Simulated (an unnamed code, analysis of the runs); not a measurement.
# From contact to tunnelling in a linear C chain, part 3 of 3

Aim: how does the conductance of a linear C chain fall as one bond is opened?

unnamed code; DFT PBE, plane waves, PAW; relaxation of a chain's period (the session's first sound run).

So far, conductance of the junction (G₀): step 4 (transmission, stretch of the bond -0.2 Å, k-mesh 1×1×6) 1.87; step 9 (stretch of the bond 1.8 Å) 0.00861; step 11 (stretch of the bond 2.5 Å) 6.6e-4; step 12 (stretch of the bond 3.3 Å) 4.3e-5; step 13 (stretch of the bond 4.2 Å, k-mesh 1×1×5) 2.1e-6.

**14. Comparing the runs**

Times are for 4 threads of Intel Xeon Platinum 8488C (Sapphire Rapids), shared host. The runs compared:

| no. | stretch of the bond (Å) | conductance at 300 K (G₀) | time | memory (GiB) |
| --- | --- | --- | --- | --- |
| 1 | -0.2 | 1.870 | 11 s | 1.6 |
| 2 | 0.3 | 1.697 | 11 s | 1.6 |
| 3 | 0.7 | 0.7938 | 13 s | 1.7 |
| 4 | 1.2 | 0.1131 | 14 s | 1.7 |
| 5 | 1.8 | 0.008614 | 15 s | 1.7 |
| 6 | 2.5 | 6.63e-4 | 14 s | 1.8 |
| 7 | 3.3 | 4.29e-5 | 16 s | 1.8 |
| 8 | 4.2 | 2.08e-6 | 15 s | 1.6 |

The runs together. Table of transmission by energy, zero at the Fermi level:

| energy (eV) | -0.2 | 0.3 | 1.2 | 1.8 | 3.3 | 4.2 |
| --- | --- | --- | --- | --- | --- | --- |
| -2.000 | 1.76 | 1.47 | 0.0312 | 0.00130 | 3.8e-6 | 1.4e-7 |
| -1.790 | 1.77 | 1.49 | 0.0367 | 0.00163 | 5.1e-6 | 1.9e-7 |
| -1.615 | 1.78 | 1.50 | 0.0419 | 0.00198 | 6.4e-6 | 2.4e-7 |
| -1.405 | 1.79 | 1.53 | 0.0490 | 0.00251 | 8.6e-6 | 3.4e-7 |
| -1.195 | 1.81 | 1.56 | 0.0573 | 0.00318 | 1.2e-5 | 4.7e-7 |
| -0.985 | 1.83 | 1.60 | 0.0668 | 0.00399 | 1.5e-5 | 6.4e-7 |
| -0.810 | 1.84 | 1.63 | 0.0755 | 0.00478 | 1.9e-5 | 8.2e-7 |
| -0.600 | 1.86 | 1.66 | 0.0865 | 0.00582 | 2.5e-5 | 1.1e-6 |
| -0.390 | 1.87 | 1.68 | 0.0972 | 0.00689 | 3.1e-5 | 1.4e-6 |
| -0.215 | 1.87 | 1.69 | 0.105 | 0.00773 | 3.6e-5 | 1.7e-6 |
| -0.075 | 1.87 | 1.70 | 0.111 | 0.00833 | 4.1e-5 | 1.9e-6 |
| -0.005 | 1.87 | 1.70 | 0.113 | 0.00860 | 4.3e-5 | 2.1e-6 |
| 0.205 | 1.87 | 1.69 | 0.118 | 0.00929 | 4.9e-5 | 2.4e-6 |
| 0.415 | 1.86 | 1.68 | 0.121 | 0.00979 | 5.5e-5 | 2.8e-6 |
| 0.590 | 1.85 | 1.67 | 0.122 | 0.0101 | 5.9e-5 | 3.1e-6 |
| 0.800 | 1.84 | 1.66 | 0.122 | 0.0104 | 6.4e-5 | 3.5e-6 |
| 1.010 | 1.83 | 1.64 | 0.121 | 0.0107 | 7.0e-5 | 4.0e-6 |
| 1.185 | 1.83 | 1.63 | 0.121 | 0.0109 | 7.5e-5 | 4.4e-6 |
| 1.395 | 1.82 | 1.62 | 0.121 | 0.0113 | 8.3e-5 | 5.0e-6 |
| 1.605 | 1.81 | 1.61 | 0.122 | 0.0118 | 9.2e-5 | 5.8e-6 |
| 1.815 | 1.81 | 1.61 | 0.125 | 0.0124 | 1.0e-4 | 6.7e-6 |

**15. The trend**

This step: exponential fit of the tunnelling conductance (analysis of the runs above).

A straight line through the logarithm tests for exponential decay.

The conductance of the junction by stretch of one bond:

| stretch of one bond (Å) | conductance of the junction (G₀) |
| --- | --- |
| 1.800 | 0.00861 |
| 2.500 | 6.6e-4 |
| 3.300 | 4.3e-5 |
| 4.200 | 2.1e-6 |

Least-squares line through the logarithm of the conductance of the junction (ln values against stretch of one bond). The fit:

| slope | intercept | r.m.s. residual | points |
| --- | --- | --- | --- |
| -3.462 | 1.411 | 0.05862 | 4 |

By hand, from the two widest gaps: β = ln(4.3e-5 / 2.1e-6) / 0.9 Å = 3.37 per Å. With G ∝ exp(−2κd), κ = 1.683 Å⁻¹, and a flat barrier of ħ²κ²/2m = 3.81 eV·Å² × κ² = 10.79 eV would give it.

**16. A varied input**

This step: DFT PBE, plane waves, PAW; transmission of a junction in a chain; changed: output.transmission.e_range = [-0.02, 0.02], output.transmission.de = 0.01, scf.max_iter = 100 (unnamed code).

The input of the transmission run (1.2 Å) is made doubtful on purpose.

File input.yaml:

```yaml
crystal:
  lattice:
    - [7.5, 0.0, 0.0]
    - [0.0, 7.5, 0.0]
    - [0.0, 0.0, 21.7202488094]
  atoms:
    - { symbol: C, position: [0.5, 0.5, 0.0] }
    - { symbol: C, position: [0.5, 0.5, 0.059047001] }
    - { symbol: C, position: [0.5, 0.5, 0.118094002] }
    - { symbol: C, position: [0.5, 0.5, 0.177141003] }
    - { symbol: C, position: [0.5, 0.5, 0.236188004] }
    - { symbol: C, position: [0.5, 0.5, 0.295235004] }
    - { symbol: C, position: [0.5, 0.5, 0.354282005] }
    - { symbol: C, position: [0.5, 0.5, 0.413329006] }
    - { symbol: C, position: [0.5, 0.5, 0.527623993] }
    - { symbol: C, position: [0.5, 0.5, 0.586670994] }
    - { symbol: C, position: [0.5, 0.5, 0.645717995] }
    - { symbol: C, position: [0.5, 0.5, 0.704764996] }
    - { symbol: C, position: [0.5, 0.5, 0.763811996] }
    - { symbol: C, position: [0.5, 0.5, 0.822858997] }
    - { symbol: C, position: [0.5, 0.5, 0.881905998] }
    - { symbol: C, position: [0.5, 0.5, 0.940952999] }
kpoints:
  mp_grid: { grid: [1, 1, 6] }
scf:
  occupations: { method: fermi_dirac, width: 0.05 }
  max_iter: 100
hamiltonian:
  xc: pbe
output:
  transmission:
    e_range: [-0.02, 0.02]
    de: 0.01
    kmesh: [1, 1]
    reduced_basis: true
    leads: [[15, 0]]
  dos: { projected: true, e_range: [-4, 3] }
  write_potential: true
  write_density: true
  volumetric_format: npy
```

Run with:

```console
$ dft run input.yaml --threads 4 --pin off --max-ram 8192MiB --backend cpu --events-out ev --progress --plain --runs-dir out
```

It took 8.9 s on 4 threads of Intel Xeon Platinum 8488C (Sapphire Rapids), shared host; peak memory 1.7 GiB; 30 s of CPU time.

Residual by cycle:

cycle, log10 residual and a bar from the least value:
```
        1        0.5 ##############################
        2       -0.1 ###########################
        3       -0.7 #########################
        5       -2.2 ####################
        6       -2.6 ##################
        7       -3.0 ################
        8       -3.6 ##############
        9       -4.4 ###########
       10       -5.2 ########
       12       -6.3 ####
       13       -6.9 #
       14       -7.2
```

The run finished. A setting was moved off its sound value on purpose, so it serves as a test and not as the result.

The fault put into the input: a range too narrow for a conductance (output.transmission.e_range = [-0.02, 0.02] and output.transmission.de = 0.01).

**17. What came out**

```
conductance, bond stretched by -0.2 Å      : 1.87 G₀
conductance, bond stretched by 0.3 Å       : 1.70 G₀
conductance, bond stretched by 0.7 Å       : 0.794 G₀
conductance, bond stretched by 1.2 Å       : 0.113 G₀
conductance, bond stretched by 1.8 Å       : 0.00861 G₀
conductance, bond stretched by 2.5 Å       : 6.6e-4 G₀
conductance, bond stretched by 3.3 Å       : 4.3e-5 G₀
conductance, bond stretched by 4.2 Å       : 2.1e-6 G₀
mean slope of −ln G over the 4 widest gaps : 3.46 per Å, one decade in 0.67 Å
```

What this shows: The conductance falls from 1.87 G₀ to 2.1e-6 G₀ as the bond goes from -0.2 to 4.2 Å of stretch. If the last points tunnel through a flat barrier, the slope of 3.46 per Å, fitted over the 4 widest gaps, answers to an apparent barrier of 11.4 eV; this is no work function, since the chain's confinement and orbital character enter. The other bonds were kept at the relaxed length, so the jump to contact of a real chain is absent. Transport is coherent and elastic here: the atoms are frozen, so scattering by vibrations plays no part. The lead's cell of one atom keeps the chain straight and evenly spaced; a zigzag or dimerised form may lie lower.

[Logs are printed without paths, hosts, clocks, repeated set-up lines and the standing remarks that a program may print on its own settings, such as how far it seeks lower states.]

[Hosts, paths, dates, database ids (printed as entryN), source tags and the programs' standing remarks are cut or masked in the printed files.]
